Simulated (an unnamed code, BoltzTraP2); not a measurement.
# Band extrema and thermoelectric coefficients of NaLiCl2 (invented, alpha-NaFeO2 type)

Aim: where do the bands of NaLiCl2 (invented, alpha-NaFeO2 type) have their extrema, how heavy are electrons and holes, and what Seebeck coefficient follows?

Method: DFT PBEsol, scalar-relativistic, plane waves, PAW, in the unnamed code.

### 1. Set-up

It takes space group R-3m (No. 166, trigonal). Conventional cell: a = 3.818 Å, b = 3.818 Å, c = 18.706 Å, α = 90.00°, β = 90.00°, γ = 120.00°. Nearest to Li lie 6 Cl at 2.70 Å. Nearest to Na lie 6 Cl at 2.70 Å. Nearest to Cl lie 3 Li at 2.70 Å and 3 Na at 2.70 Å. Farther neighbours and most contacts between anions are not listed.

### 2. A first look on a coarse mesh

A cheap first run: it tells metal from semiconductor and sets the mesh and the occupations of what follows.

The input, input.yaml:

```yaml
crystal:
  lattice:
    - [1.909188, 1.10227, 6.235383]
    - [-1.909188, 1.10227, 6.235383]
    - [0.0, -2.204541, 6.235383]
  atoms:
    - { symbol: Li, position: [1.0, 0.0, 0.0] }
    - { symbol: Na, position: [0.5, 0.5, 0.5] }
    - { symbol: Cl, position: [0.25, 0.25, 0.25] }
    - { symbol: Cl, position: [0.75, 0.75, 0.75] }
kpoints:
  mp_grid: { grid: [6, 6, 6] }
hamiltonian:
  xc: pbesol
scf:
  occupations: { method: gaussian, width: 0.1 }
output:
  forces: true
  stress: true
  eigenvalues: true
```

The run is started by

```console
$ dft run input.yaml --threads 2 --pin off --max-ram 5120MiB --backend cpu --events-out ev --progress --plain --runs-dir out
```

Numbers of over 12 decimals in the logs are rounded to 6 here.

Log:

```text
basis.fft_grid_basis auto: the FFT boxes are laid along the combinations [[1, 0, -1], [0, 1, -1], [0, 0, 1]] of the cell's own vectors, 3.818, 3.818 and 6.614 Å long. The dense box has 27×27×45 points. Along the cell's own vectors, as sized, it would have 45×45×45, 2.78 times as many. Of the 12 symmetry operations that the crystal satisfies within crystal.symmetry.tolerance (time reversal apart; of a slab, those that [...]
Engine: dft, aarch64-unknown-linux-gnu
Pseudopotentials: kind: paw
Pseudopotential: Li, paw, valence charge 3, recommended cutoff 420 eV (normal), Li.paw
Pseudopotential: Na, paw, valence charge 9, recommended cutoff 420 eV (normal), Na.paw
Pseudopotential: Cl, paw, valence charge 7, recommended cutoff 420 eV (normal), Cl.paw
Functional definition: PBEsol
  exchange = pbesol_x
  correlation = pbesol_c
Crystal: 4 atoms, lattice volume = 78.732 Å³
Basis set: ecut = 420 eV, 1527 PW (Γ), FFT grids on a1−a3, a2−a3, a3, exchange–correlation on 54×54×90 points (8 copies of the dense FFT grid, shifted against one another)
Bands: 17, of which v1, the nominal top of the filled ones, is band 13 counted from 1 (12 counted from 0)
Symmetry: 12 space group operations
Space group: R-3m (ITA 166), of the structure as read, at distance tolerance 4.3e-5 Å
k-points: 32 of 216
Non-local potential: Li, projectors of the file, l = 0: 3, l = 1: 2, l = 2: 1
Non-local potential: Na, projectors of the file, l = 0: 3, l = 1: 2, l = 2: 1
Non-local potential: Cl, projectors of the file, l = 0: 2, l = 1: 2, l = 2: 2
PAW form: soft (Blöchl's): semilocal exchange-correlation on the pseudo side does not see the compensation charge
PAW frozen core: Na, regenerated for the run's functional, and the local potential with it (the file was generated under x = pbe(κ = 0.804, μ = 0.219515), c = pbe(β = 0.066725))
PAW frozen core: Cl, regenerated for the run's functional, and the local potential with it (the file was generated under x = pbe(κ = 0.804, μ = 0.219515), c = pbe(β = 0.066725))
PAW one-centre angular grid: Li, 110 points (default); XC on 64 Gauss nodes
PAW one-centre angular grid: Na, 110 points (default); XC on 64 Gauss nodes
PAW one-centre angular grid: Cl, 110 points (default); XC on 64 Gauss nodes
Initial density: superposition of atomic densities (neutral atoms: chi_scale 0, normalization atom), corrected by the library's trained network
Initial wavefunctions: pseudopotential atomic-orbital guess
Functional: x = pbesol(κ = 0.804, μ = 0.123457), c = pbesol(β = 0.046)
SCF iter   1: F=—  HF=-3807.619744 eV  |F-HF|=—  |Δ(HF+E_count)|=         —  Δρ=3.64e-3  dr2=1.36e-2  ethr=1.77e-3  ⟨swp⟩=6.4  Hψ=2515  notcnv=0
preconditioner: auto → none  [insulator: Δε(μ)=5.359 eV  Ē_g=12.374 eV  σ=0.100 eV  W_gap=1.00  n_scr=16 (ndim 8)  ℏωp=16.7 eV  f_vac=0.000  D(μ)=0.00/eV (n_scr^D=0)  ε∞_Penn≈2.8]
SCF iter   2: F=—  HF=-3807.613797 eV  |F-HF|=—  |Δ(HF+E_count)|=   5.95e-3  Δρ=1.02e-3  dr2=5.15e-4  ethr=5.22e-5  ⟨swp⟩=2.2  Hψ=1033  notcnv=0
SCF iter   3: F=—  HF=-3807.613705 eV  |F-HF|=—  |Δ(HF+E_count)|=   9.20e-5  Δρ=3.63e-4  dr2=7.27e-5  ethr=1.98e-6  ⟨swp⟩=2.7  Hψ=1001  notcnv=0
SCF iter   4: F=—  HF=-3807.613717 eV  |F-HF|=—  |Δ(HF+E_count)|=   1.16e-5  Δρ=1.25e-4  dr2=3.30e-5  ethr=2.80e-7  ⟨swp⟩=2.0  Hψ=928  notcnv=0
SCF iter   5: F=—  HF=-3807.613709 eV  |F-HF|=—  |Δ(HF+E_count)|=   8.26e-6  Δρ=2.20e-5  dr2=2.68e-7  ethr=1.27e-7  ⟨swp⟩=2.0  Hψ=721  notcnv=0
SCF iter   6: F=-3807.613709 eV  HF=-3807.613709 eV  |F-HF|=2.04e-8  |Δ(HF+E_count)|=   1.88e-7  Δρ=6.42e-6  dr2=1.47e-8  ethr=3.85e-10  ⟨swp⟩=5.0  Hψ=2300  notcnv=0
SCF 1 converged in 6 iterations: F = -3807.613709 eV  dr2 = 1.47e-8
  greatest PAW one-centre occupation: 0.999 electrons in one spin orbital (limit 2), on the Na atom at site 1 (counted from 0), in its partial waves of l = 0
SCF converged after 6 iterations
Free energy (F): -3807.613709 eV
Harris-Foulkes:  -3807.613709 eV  (|F-HF|=2.04e-8)
Internal energy: -3807.613709 eV  (E = F + TS)
E sigma→0 (E₀):  -3807.613709 eV
Fermi energy:    3.990009 eV
--- Per-component energies (eV) ---
  E_band       = -334.742373
  E_kinetic    = 465.314125
  E_local      = -1951.857799  (includes V_loc(G=0)·N_el)
  E_nonlocal   = 140.676604
  E_hartree    = 681.979624
  E_xc         = -261.921858
  E_vxc        = -307.461103  (∫ρ·V_xc dr)
  E_paw        = -1556.771575  (= ΣΔE_a)
  E_vpaw       = -45.373220  (= ΣTr[D̂ρ^β])
  E_aug_tail   = 0.000179  (compensation charges beyond the density's cutoff)
  E_ewald      = -1325.244568
  E_core_change = 0.211558  (= ΣΔE_core)
  E_smearing   = -0.000000  (= −TS)
  E_closure    = 0.000000  (closes the sum)
  Σ components = -3807.613709   (vs F -3807.613709, Δ=0.00e0)
--- Forces (eV/Å), atoms counted from 1 ---
  atom   1  Li     0.00000000     0.00000000    -0.00000000
  atom   2  Na     0.00000000     0.00000000    -0.00000000
  atom   3  Cl     0.00000000    -0.00000002     0.59012679
  atom   4  Cl     0.00000000     0.00000002    -0.59012679
  max |Σ_I F_I| component: 2.30e-31 eV/Å
--- Stress (GPa, compression-positive) ---
       -0.403076       0.000000      -0.000000
        0.000000      -0.403076       0.000000
       -0.000000       0.000000      -0.462379
  P = ⅓ Tr σ = -0.4228 GPa (-4.228 kbar)
--- Band table (eV; the first three rows and the last of 32) ---
  k-point 0: bands = [... 9 lower, 1.0074, 1.2830, 1.2846, 1.2846, 6.6938, 8.0533, 11.1715, 11.1715]
  k-point 1: bands = [... 9 lower, 0.6815, 0.9117, 1.1566, 1.1864, 7.4927, 8.8277, 10.7284, 11.5037]
  k-point 2: bands = [... 9 lower, -0.2574, 0.7374, 0.8535, 0.9140, 8.7639, 9.4553, 10.7985, 10.8324]
  k-point 31: bands = [... 9 lower, 1.1022, 1.1022, 1.1804, 1.1804, 7.7676, 8.1851, 11.3685, 11.4367]
```

It took 1.1 s on 2 threads of Arm Neoverse V2, shared host; peak memory 0.34 GiB; 2 s of CPU time.

The column dr2 measures how far the density is from self-consistency, as an energy; F and HF (Harris–Foulkes) agree once it is small.

This step gave:

| Item | Value |
| --- | --- |
| free energy | -3807.6137 eV |
| pressure | -0.4228 GPa |
| energy per atom | -951.9034 eV |
| volume per atom | 19.68 Å³ |
| VBM k | 0, 0, 0 |
| CBM k | 0, 0, 0 |
| gap on the ground-state mesh | 5.409 eV |
| direct gap on the ground-state mesh | 5.409 eV |

Force by atom:

```csv
atom,x (eV/Å),y (eV/Å),z (eV/Å),size
Li1,0.000,0.000,0.000,0.000
Na2,0.000,0.000,0.000,0.000
Cl3,0.000,0.000,0.590,0.590
Cl4,0.000,0.000,-0.590,0.590
```

The cell starts near rest (-0.4 GPa), and the mesh shows a gap of 5.41 eV.

### 3. Relaxing the structure

Band edges move by tens of meV for each per cent of volume, so cell and ions are relaxed before anything is read from the bands.

input.yaml, the sections that differ from step 2:

```yaml
kpoints:
  mp_grid: { grid: [9, 9, 9] }
scf:
  occupations: { method: gaussian, width: 0.02 }
relax:
  adjacent_minimum: "off"
  f_tol: 0.005
  max_steps: 80
  cell: { stress_tol: 0.05 }
# crystal, hamiltonian, output: as in step 2
```

Log:

```text
[...]
Crystal: 4 atoms, lattice volume = 78.732 Å³
Basis set: ecut = 420 eV, 1527 PW (Γ), FFT grids on a1−a3, a2−a3, a3, exchange–correlation on 54×54×90 points (8 copies of the dense FFT grid, shifted against one another)
Bands: 17, of which v1, the nominal top of the filled ones, is band 13 counted from 1 (12 counted from 0)
Symmetry: 12 space group operations
[...]
k-points: 85 of 729
[...]
SCF iter   1: F=—  HF=-3807.619771 eV  |F-HF|=—  |Δ(HF+E_count)|=         —  Δρ=3.63e-3  dr2=1.34e-2  ethr=1.77e-3  ⟨swp⟩=7.0  Hψ=6964  notcnv=0
[...]
SCF iter   6: F=-3807.613770 eV  HF=-3807.613770 eV  |F-HF|=1.62e-8  |Δ(HF+E_count)|=   1.90e-7  Δρ=6.35e-6  dr2=1.35e-8  ethr=3.85e-10  ⟨swp⟩=5.0  Hψ=6113  notcnv=0
SCF 1 converged in 6 iterations: F = -3807.613770 eV  dr2 = 1.35e-8
[...]
relax step   1: F+E_penalty+E_count = -3807.61377016 eV  Δ(F+E_penalty+E_count) = +0.000e0 eV  max|allowed force component| = 5.901e-1 eV/Å  Δτ_max = 0.0000 Å  P = -0.423 GPa  Ω = 78.732 Å³  (6 SCF iters, dr2 threshold 1.00e-7 eV, accepted)
Crystal: 4 atoms, lattice volume = 74.578 Å³
Basis set: ecut = 420 eV, 1467 PW (Γ), FFT grids on a1−a3, a2−a3, a3, exchange–correlation on 54×54×90 points (8 copies of the dense FFT grid, shifted against one another)
[...]
iter 1 solved again at ethr=1.29e-4 eV; its pass at ethr=3.10e-3 eV (dr2=3.35e-2 eV) is discarded
[...]
SCF iter   6: F=-3807.682488 eV  HF=-3807.682488 eV  |F-HF|=1.49e-8  |Δ(HF+E_count)|=   9.54e-7  Δρ=1.01e-5  dr2=3.50e-8  ethr=1.54e-9  ⟨swp⟩=5.0  Hψ=6125  notcnv=0
SCF 2 converged in 6 iterations: F = -3807.682488 eV  dr2 = 3.50e-8
[...]
relax step   2: F+E_penalty+E_count = -3807.68248836 eV  Δ(F+E_penalty+E_count) = -6.872e-2 eV  max|allowed force component| = 2.858e-1 eV/Å  Δτ_max = 0.1979 Å  P = +0.651 GPa  Ω = 74.578 Å³  energy of the carried Pulay correction = +7.132e-5 eV  (6 SCF iters, dr2 threshold 4.00e-7 eV, accepted)
Crystal: 4 atoms, lattice volume = 76.290 Å³
Basis set: ecut = 420 eV, 1479 PW (Γ), FFT grids on a1−a3, a2−a3, a3, exchange–correlation on 54×54×90 points (8 copies of the dense FFT grid, shifted against one another)
[...]
SCF iter   5: F=-3807.704056 eV  HF=-3807.704056 eV  |F-HF|=8.09e-8  |Δ(HF+E_count)|=   4.32e-7  Δρ=2.18e-5  dr2=1.49e-7  ethr=1.54e-9  ⟨swp⟩=3.3  Hψ=6340  notcnv=0
SCF 3 converged in 5 iterations: F = -3807.704056 eV  dr2 = 1.49e-7
relax step   3: F+E_penalty+E_count = -3807.70405582 eV  Δ(F+E_penalty+E_count) = -2.157e-2 eV  max|allowed force component| = 4.126e-2 eV/Å  Δτ_max = 0.0655 Å  P = -0.058 GPa  Ω = 76.290 Å³  energy of the carried Pulay correction = +4.148e-5 eV  (5 SCF iters, dr2 threshold 4.00e-7 eV, accepted)
[...]
relax step   4: F+E_penalty+E_count = -3807.70492242 eV  Δ(F+E_penalty+E_count) = -8.666e-4 eV  max|allowed force component| = 7.198e-3 eV/Å  Δτ_max = 0.0079 Å  P = -0.003 GPa  Ω = 76.102 Å³  energy of the carried Pulay correction = +4.472e-5 eV  (5 SCF iters, dr2 threshold 1.06e-7 eV, accepted)
[...]
relax step   5: F+E_penalty+E_count = -3807.70499544 eV  Δ(F+E_penalty+E_count) = -7.302e-5 eV  max|allowed force component| = 2.051e-4 eV/Å  Δτ_max = 0.0018 Å  P = +0.006 GPa  Ω = 76.064 Å³  energy of the carried Pulay correction = +4.537e-5 eV  (4 SCF iters, dr2 threshold 1.31e-8 eV, accepted)
[...]
SCF iter   1: F=—  HF=-3807.704937 eV  |F-HF|=—  |Δ(HF+E_count)|=         —  Δρ=1.12e-5  dr2=2.56e-8  ethr=5.40e-6  ⟨swp⟩=2.1  Hψ=9714  notcnv=0
eigensolver tolerance schedule: the retry pair's looser diagonalisation over-reported the residual by 54803.88 of it (diagonalisation noise at an unbounded share of the residual, at the tolerance the schedule requests for it); recorded, not acted on — ethr = c·dr2/N_el stays at c = 1.0e-1
[...]
SCF iter   2: F=—  HF=-3807.704949 eV  |F-HF|=—  |Δ(HF+E_count)|=   1.19e-5  Δρ=6.13e-6  dr2=1.20e-8  ethr=9.85e-11  ⟨swp⟩=3.0  Hψ=3499  notcnv=0
[...]
SCF iter   6: F=-3807.704949 eV  HF=-3807.704949 eV  |F-HF|=2.73e-12  |Δ(HF+E_count)|=  1.46e-11  Δρ=9.99e-8  dr2=3.91e-12  ethr=1.00e-12  ⟨swp⟩=4.0  Hψ=4503  notcnv=0
SCF 6 converged in 6 iterations: F = -3807.704949 eV  dr2 = 3.91e-12
relax step   6: F+E_penalty+E_count = -3807.70494900 eV  Δ(F+E_penalty+E_count) = +4.644e-5 eV  max|allowed force component| = 1.763e-4 eV/Å  Δτ_max = 0.0000 Å  P = +0.006 GPa  Ω = 76.064 Å³  stress off target by 9.62e-3 GPa  SCF on the basis re-selected at this cell (its energy is not comparable with the rows above)  (6 SCF iters)
basis re-selected at this cell: Δ(F+E_penalty+E_count) = +4.644e-5 eV, ΔP = +0.000 GPa vs the last step (what re-selecting the basis moved, of the pressure what is left beyond the Pulay correction that the steps carried, after the strain that the cell walked since its last selection, with what the two solves' SCF thresholds leave and, on support functions, any second-order correction that the steps lacked; it is no m [...]
SCF converged after 6 iterations
Free energy (F): -3807.704949 eV
[...]
Internal energy: -3807.704949 eV  (E = F + TS)
E sigma→0 (E₀):  -3807.704949 eV
Fermi energy:    4.338256 eV
[...]
--- Forces (eV/Å), atoms counted from 1 ---
  atom   1  Li     0.00000000     0.00000000     0.00000000
  atom   2  Na    -0.00000000     0.00000000    -0.00000000
  atom   3  Cl     0.00000000     0.00000000    -0.00017625
  atom   4  Cl    -0.00000000    -0.00000000     0.00017625
  max |Σ_I F_I| component: 2.71e-20 eV/Å
--- Stress (GPa, compression-positive) ---
        0.004337       0.000000       0.000000
        0.000000       0.004337      -0.000000
        0.000000      -0.000000       0.009621
  P = ⅓ Tr σ = 0.0061 GPa (0.061 kbar)
--- Band table (eV; the first three rows and the last of 85) ---
  k-point 0: bands = [... 9 lower, 1.3216, 1.5885, 1.6047, 1.6047, 7.0718, 8.3948, 11.4651, 11.4651]
  k-point 1: bands = [... 9 lower, 1.2517, 1.3001, 1.5559, 1.5564, 7.4566, 8.8055, 11.2721, 11.6793]
  k-point 2: bands = [... 9 lower, 0.6264, 1.0861, 1.4217, 1.4357, 8.3192, 9.5729, 11.0985, 11.5267]
  k-point 84: bands = [... 9 lower, 1.1504, 1.2948, 1.3635, 1.5070, 8.4274, 9.1704, 10.5645, 11.4475]
--- Relaxed structure (5 steps of the walk, 5 accepted, 1 SCFs on fresh bases) ---
  F+E_penalty+E_count = -3807.70494900 eV   max|allowed force component| = 1.763e-4 eV/Å   (the final SCF, on the basis selected at the relaxed cell)
  cell:  # Å, volume = 76.0643 Å³
    - [1.879171, 1.084940, 6.218098]
    - [-1.879171, 1.084940, 6.218098]
    - [0, -2.169880, 6.218098]
  atoms:
    - { symbol: Li, position: [1.000000, 0.0, 0.0] }
    - { symbol: Na, position: [0.500000, 0.500000, 0.500000] }
    - { symbol: Cl, position: [0.257593, 0.257593, 0.257593] }
    - { symbol: Cl, position: [0.742407, 0.742407, 0.742407] }
```

Run time: 16 s. Hardware: 2 threads; peak memory 0.41 GiB.

Relaxation path:

```csv
step,energy less that of the first step (eV),largest force component (eV/Å),pressure (GPa),volume (Å³)
1,0.0000,0.5901,-0.42,78.73
2,-0.0687,0.2858,0.65,74.58
3,-0.0903,0.0413,-0.06,76.29
4,-0.0912,0.0072,0.00,76.10
5,-0.0912,0.0002,0.01,76.06
6*,-0.0912,0.0002,0.01,76.06
```

Relaxation steps marked * repeat the geometry before them on a plane-wave basis chosen anew for their cell, so energy and pressure can jump there.

Forces are held to the 12 operations that the run works with; a distortion that breaks them can't arise in this run.

```csv
"conventional cell, symmetrised",before,after,change
a (Å),3.818,3.758,-1.6 %
b (Å),3.818,3.758,-1.6 %
c (Å),18.706,18.654,-0.3 %
volume (Å³/atom),19.68,19.02,-3.4 %
```

The atoms that moved most (Å, as changes of fractional coordinates times the final cell):

```csv
atom,dx,dy,dz,length
Cl4,0.000,0.000,-0.142,0.142
Cl3,0.000,0.000,0.142,0.142
```

The relaxed structure:

```xyz
4
Lattice="1.8792 1.0849 6.2181 -1.8792 1.0849 6.2181 0.0000 -2.1699 6.2181" Properties=species:S:1:pos:R:3 pbc="T T T"
Li    1.8792    1.0849    6.2181
Na    0.0000    0.0000    9.3271
Cl    0.0000    0.0000    4.8052
Cl    0.0000    0.0000   13.8491
```

Numbers from this step:

```
free energy                         : -3807.7049 eV
pressure                            : 0.006098 GPa
energy per atom                     : -951.9262 eV
volume per atom                     : 19.02 Å³
gap on the ground-state mesh        : 5.467 eV
direct gap on the ground-state mesh : 5.467 eV
```

The relaxation ends with a largest force component of 1.8e-4 eV/Å and a pressure of 0.01 GPa.

### 4. Tighter thresholds

The runs that follow take small differences, which need a base closer to rest than an ordinary relaxation gives.

The input, input.yaml:

```yaml
crystal:
  lattice:
    - [1.8791714404, 1.0849399707, 6.2180980697]
    - [-1.8791714404, 1.0849399707, 6.2180980697]
    - [0.0, -2.1698804401, 6.2180979827]
  atoms:
    - { symbol: Li, position: [1.0, 0.0, 0.0] }
    - { symbol: Na, position: [0.5, 0.5, 0.5] }
    - { symbol: Cl, position: [0.2575930208, 0.2575930208, 0.2575930208] }
    - { symbol: Cl, position: [0.7424069792, 0.7424069792, 0.7424069792] }
kpoints:
  mp_grid: { grid: [9, 9, 9] }
hamiltonian:
  xc: pbesol
scf:
  occupations: { method: fixed }
output:
  forces: true
  stress: true
  eigenvalues: true
relax:
  adjacent_minimum: "off"
  f_tol: 0.001
  max_steps: 60
  cell: { stress_tol: 0.01 }
```

Log:

```text
[...]
Crystal: 4 atoms, lattice volume = 76.064 Å³
Basis set: ecut = 420 eV, 1491 PW (Γ), FFT grids on a1−a3, a2−a3, a3, exchange–correlation on 54×54×90 points (8 copies of the dense FFT grid, shifted against one another)
Bands: 17, of which v1, the nominal top of the filled ones, is band 13 counted from 1 (12 counted from 0)
Symmetry: 12 space group operations
[...]
cell:  # Å, volume = 76.0643 Å³
    - [1.879171, 1.084940, 6.218098]
    - [-1.879171, 1.084940, 6.218098]
    - [0.0, -2.169880, 6.218098]
  atoms:
    - { symbol: Li, position: [1.0, 5.551115123125783e-17, -5.551115123125783e-17] }
    - { symbol: Na, position: [0.500000, 0.500000, 0.500000] }
    - { symbol: Cl, position: [0.257593, 0.257593, 0.257593] }
    - { symbol: Cl, position: [0.742407, 0.742407, 0.7424069792] }
[key lines of the parts left out:]
SCF converged after 6 iterations
Free energy (F): -3807.704949 eV
Fermi energy:    1.604681 eV
P = ⅓ Tr σ = 0.0061 GPa (0.061 kbar)
```

The job ended after 5.4 s (2 threads; peak memory 0.4 GiB; 11 s of CPU time).

Little changed from the start: no atom moved by 0.005 Å and no cell edge by 0.1 %.

Numbers from this step:

```
pressure : 0.006097 GPa
```

[end of part 1 of 3]

[Launcher and loader lines and one remark on files are left out of these logs.]

[Logs are printed without paths, hosts, clocks, repeated set-up lines and the standing remarks that a program may print on its own settings, such as how far it seeks lower states.]

[Hosts, paths, dates, database ids (printed as entryN), source tags and the programs' standing remarks are cut or masked in the printed files.]
